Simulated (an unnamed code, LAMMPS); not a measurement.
# Glassy 85GeO2-15Li2O (mol %) (78 atoms): a short ab initio trajectory, part 3 of 3

Aim: follow glassy 85GeO2-15Li2O (mol %) (78 atoms) for a short time with forces from DFT, then look at structure and electrons in the last frame.

unnamed code; Kohn-Sham DFT, revPBE, PAW (set soft_2), plane waves.

The cell: 22 Ge, 8 Li and 48 O. The quench rate of 100 K/ps far exceeds what a furnace or splat quench reaches. The network of bonds at the start is that of the classical potential that made the cell. Only the Γ point is sampled, in a cell whose shortest periodic width is 10 Å.

So far, density (g/cm³): step 4 (structure statistics late in the run) 3.64.

**5. Single point at the last frame (continued)**

States in the cell by windows of 1 eV, zero at the Fermi level; the larger projections on atomic orbitals stand beside the total:

```csv
from (eV),to (eV),total,O p,Ge p,Ge s
-10,-9,12.2,6.9,0.7,3.7
-9,-8,11.1,6.5,1.0,2.7
-8,-7,11.8,7.6,1.8,1.6
-7,-6,25.4,18.5,5.4,0.7
-6,-5,27.2,20.5,4.6,0.6
-5,-4,41.8,35.2,3.9,0.4
-4,-3,55.9,51.2,2.4,0.3
-3,-2,58.1,55.1,1.3,0.2
-2,-1,26.5,25.3,0.5,0.1
-1,0,8.1,7.7,0.1,0.0
0,1,2.0,0.5,0.1,0.7
1,2,5.8,2.0,0.6,2.3
2,3,11.1,3.6,1.6,4.3
3,4,14.1,4.5,2.7,5.0
4,5,11.3,3.0,3.8,2.8
```

Between -26 and -10 eV lie 302 more states.

The stored curve holds about 580 of the 620 electrons; the rest, give or take the few that broadening carries across the Fermi level, lie in deeper levels below its range.

The levels nearest the highest filled one (over half full), pooled over k-points and spins:

```csv
level less the highest filled one (eV),occupation
-0.983,2
-0.788,2
-0.534,2
-0.351,2
-0.308,2
0,2
0.726,0
1.99,0
2.14,0
2.22,0
2.47,0
2.70,0
```

Valence density in the ab plane at fractional z = 0.263, with atoms of Ge and Li and O within 0.2 Å of it. It is the smooth field of the valence electrons, not physical close to the nuclei.

Values in e/Å³, 13 rows by 16 columns, each cell a mean:
```
 0  0  1  4  2  1  1  2  2  0  0  3  4  0  0  0
 0  0  0  0  0  0  1  0  0  0  0  8 10  1  2  2
 0  0  0  0  0  2  3  1  0  1  2  1  0  0  2  1
 0  0  1  1  0  2  4  1  1  1  4  2  0  0  0  0
 0  0  2  2  0  0  0  0  0  0  0  0  0  0  0  1
 0  0  0  0  0  0  0  0  1  1  0  0  0  0  1  1
 0  0  0  0  0  0  0  0  1  1  0  0  0  0  0  0
 1  1  0  0  0  0  0  0  0  2  3  1  1  0  0  0
 3  4  0  0  1  0  0  0  1  3  3  1  2  0  0  0
 1  1  1  1  5  2  0  0  0  0  0  0  0  0  0  0
 0 13 14  1  1  1  0  0  0  0  0  0  0  0  0  0
 0  1  1  0  0  0  0  0  0  0  0  0  0  0  0  0
 0  0  1  3  1  0  0  3  4  1  0  0  0  0  0  0
```
Columns run along a (10.3 Å), rows up along b (10.3 Å). Atoms in or near the plane, at fractional coordinates: Ge at (0.74, 0.90), Ge at (0.12, 0.18), Li at (0.18, 0.66), O at (0.28, 0.26), O at (0.22, 0.98), O at (0.66, 0.75), O at (0.50, 0.00), O at (0.38, 0.76).

Electrostatic potential energy in the ab plane at fractional z = 0.263, with atoms of Ge and Li and O within 0.2 Å of it. With pseudopotentials it is smooth inside the atoms' cores, unlike the true potential.

Values in eV, 13 rows by 16 columns, each cell a mean:
```
  8   8  -1 -28 -14 -13 -12 -10 -12   7  -1 -22 -23  -2   8   9
  8   7   9   8   4  -8  -7   5   9   8  -4 -29 -30  -8 -17  -6
  9   9   9   9   8 -10 -23   0   5   2 -18 -11  -2   4  -7  -1
  7   7  -3  -4   7  -9 -25  -9 -12  -8 -28  -8   9   8   4   3
  7   5 -15 -17   4   8   6  -2  -9   1   8  10  10   9   4  -2
  8   9   5   5   8   9   9   7   1   5  10  10  10  10   4  -7
  9  10  10  10  10   9   9   9   1   0   4   8   9   8   4   6
  1   1  10  10   9   7   7   7   0 -21 -22  -4  -3   4  -1   2
-21 -26   6   9   0   2   5   6  -1 -22 -23  -6  -9   6   6   6
  2 -12  -9  -7 -34 -15   6   7   6   3   3   8  10  10   9   9
 -6 -31 -32  -9  -5   5   7   5   7   8   9  10  10  10   9   8
  2 -16 -16   1   9   9   7   6   7   9   9   9   9   9   9   9
  8   6   1 -18  -3   5   4 -18 -27   5   8   5   5   7   9  10
```
Columns run along a (10.3 Å; values clipped at the 3rd and 97th percentile), rows up along b (10.3 Å). Atoms in or near the plane, at fractional coordinates: Ge at (0.74, 0.90), Ge at (0.12, 0.18), Li at (0.18, 0.66), O at (0.28, 0.26), O at (0.22, 0.98), O at (0.66, 0.75), O at (0.50, 0.00), O at (0.38, 0.76).

Mean Löwdin charges: Ge +1.52, Li +0.80, O -0.76 e (they miss 0.54 % of the electrons, so they add up to more than the cell's charge). The largest share in the top eV of filled states is O p (97 % of the projected weight), and in the lowest eV of empty states Ge s (38 % of the projected weight).

A closer look about O50, which has 4 bonded neighbours where the commonest count for O is 2: 10 atoms, nearest first, numbered in the order of the input, with positions taken from that point.

```csv
atom,x,y,z,distance (Å),bonds,Löwdin charge (e),Fx,Fy,Fz (eV/Å)
O50,0.00,0.00,0.00,0.00,4,-1.02,-0.99,-1.12,0.21
Li24,0.64,0.26,-1.71,1.85,3,0.80,0.32,0.50,0.44
Ge3,-1.69,-0.54,0.57,1.86,4,1.38,0.96,-2.39,-0.29
Li25,0.84,-0.81,1.54,1.93,4,0.81,0.11,0.29,-0.38
Li23,-0.20,2.10,-0.10,2.12,5,0.79,0.42,-0.45,0.18
O34,-1.88,1.08,1.26,2.51,4,-0.76,-1.95,1.06,0.91
O52,1.15,2.27,-1.68,3.05,3,-0.87,-0.15,0.01,-0.84
O74,-2.71,-1.54,-0.45,3.15,2,-0.90,0.40,1.56,0.84
O53,-1.54,-1.59,2.24,3.15,2,-0.76,0.25,0.42,-0.97
O42,1.21,2.46,1.65,3.20,4,-0.82,0.01,1.07,0.43
```

The column of bonds counts only the pairs O-Ge within 2.27 Å, O-Li within 2.58 Å; other neighbours, such as metal atoms beside each other in a compound, aren't counted, and periodic images can show an atom twice.

**6. What came out**

```json
{"mean temperature, second half": "672 K", "temperature swing, second half": "69.26 K", "slope of the conserved energy against time, by least squares": "-0.0269 meV/atom/ps", "free energy per atom": "-1583.5874 eV/atom", "pressure": "-0.5554 GPa", "r.m.s. force component": "1.048 eV/Å", "gap (highest filled to lowest empty level)": "0.726 eV", "wall time of the 2 DFT runs": "27 min"}
```

**Reading.** Over the second half of 214 fs the temperature averages 672 K with swings of 69 K r.m.s. The conserved energy stays within 0.13 meV/atom, peak to peak. The mean temperature of 672 K lies well off the 300 K of the input: without a thermostat, the energy that the start releases heats the cell. The count of bonds goes from 119 in the first frame to 121 in the last, by one set of cutoffs: 2 pairs passed out of them and 4 came within. The run spans 0.21 ps, too short for its means to be equilibrium values. With the cutoffs above, 91 % of Ge atoms have 4, 38 % of Li atoms have 3 and as many 4 and 56 % of O atoms have 2 bonded neighbours. 88 % of the oxygens bridge two formers (Ge) and 12 % are non-bridging.

Between filled and empty levels lie 0.726 eV (at Γ alone); a semilocal functional tends to put such gaps too low. In a disordered cell it changes from sample to sample, and tail or defect levels can set it.

Caveats: The network of bonds at the start is that of the classical potential that made the cell; in DFT 2 of its 119 bonded pairs passed out of the cutoffs and 4 came within them. The pressure of a single frame lacks the kinetic term, about 0.66 GPa here.

Measured cost of this study's runs, whether or not they are used above (Li4Ge11O24, 78 atoms), on shared hosts:

| program | run | level | k-mesh | cutoff | hardware | wall time |
| --- | --- | --- | --- | --- | --- | --- |
| unnamed code | dynamics of 214 steps | revPBE | 1×1×1 | 420 eV | 4 threads of Arm Neoverse V1 | 26 min |
| unnamed code | SCF and DOS | revPBE | 1×1×1 | 420 eV | 4 threads of Arm Neoverse V1 | 23 s |

[Logs are printed without paths, hosts, clocks, repeated set-up lines and the standing remarks that a program may print on its own settings, such as how far it seeks lower states.]

[Hosts, paths, dates, database ids (printed as entryN), source tags and the programs' standing remarks are cut or masked in the printed files.]
